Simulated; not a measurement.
# Calculated records

**Simulated STM of Pt(100)-(2x1)-Ag, hollow site**

The cell holds 9 atoms: 8 Pt and 1 Ag. Cell: a = 5.544 Å, b = 2.772 Å, c = 24.971 Å, α = 90.0°, β = 90.0°, γ = 90.0°. Vacuum lies along c.

```
Pt Ag
1.0
     5.54372    0.00000    0.00000
     0.00000    2.77186    0.00000
     0.00000    0.00000   24.97054
Pt Ag
8 1
Direct
  0.25000 0.50000 0.34040
  0.75000 0.50000 0.34040
  0.00000 0.00000 0.41889
  0.50000 0.00000 0.41889
  0.25000 0.50000 0.49972
  0.75000 0.50000 0.49998
  0.99320 0.00000 0.58003
  0.50680 0.00000 0.58003
  0.25000 0.50000 0.65984
```

```yaml
method: plane-wave DFT, PBE, built-in PAW; Tersoff-Hamann images (and 3 further levels or steps)
program: unnamed code
settings_of_one_run: cutoff 420 eV, 12×22×1 k-mesh, Fermi-Dirac occupations, smearing width 0.05 eV, surface Pt(100)-(2x1)-Ag, hollow site, biases (-0.3, -1, -2, 0.3, 1, 2) V, heights (3.5) Å, PAW set soft 2
cost: 6 runs, 4.8 min in all on 4 threads of AMD EPYC 9R45 (Zen 5), shared host (the runs of this entry)
notes: The program’s warnings: xc potential rough in thin density. The in-plane cell was held at the value typed in, not relaxed. Spin-orbit coupling is left out, which matters for the bands of elements this heavy.
work_function: 4.23 eV
filled_states_sample_bias_minus_0p3_v_setpoint_the_mean_density_at_3p5_a: corrugation 0.81 Å, highest over Ag
filled_states_sample_bias_minus_1_v_setpoint_the_mean_density_at_3p5_a: corrugation 0.78 Å, highest over Ag
filled_states_sample_bias_minus_2_v_setpoint_the_mean_density_at_3p5_a: corrugation 0.79 Å, highest over Ag
empty_states_sample_bias_plus_0p3_v_setpoint_the_mean_density_at_3p5_a: corrugation 0.83 Å, highest over Ag
empty_states_sample_bias_plus_1_v_setpoint_the_mean_density_at_3p5_a: corrugation 0.96 Å, highest over Ag
empty_states_sample_bias_plus_2_v_setpoint_the_mean_density_at_3p5_a: corrugation 1.0 Å, highest over Ag
```

The bright spots lie over Ag in the filled states and over Ag in the empty states, with corrugations from 0.78 to 1.0 Å. Between 3 and 5 Å the density falls as exp(−2κz) with κ from 0.91 to 1.20 Å⁻¹, so the current drops by a factor of 6.2 to 11 per ångström.

[Logs are printed without paths, hosts, clocks, repeated set-up lines and the standing remarks that a program may print on its own settings, such as how far it seeks lower states.]

[Hosts, paths, dates, database ids (printed as entryN), source tags and the programs' standing remarks are cut or masked in the printed files.]
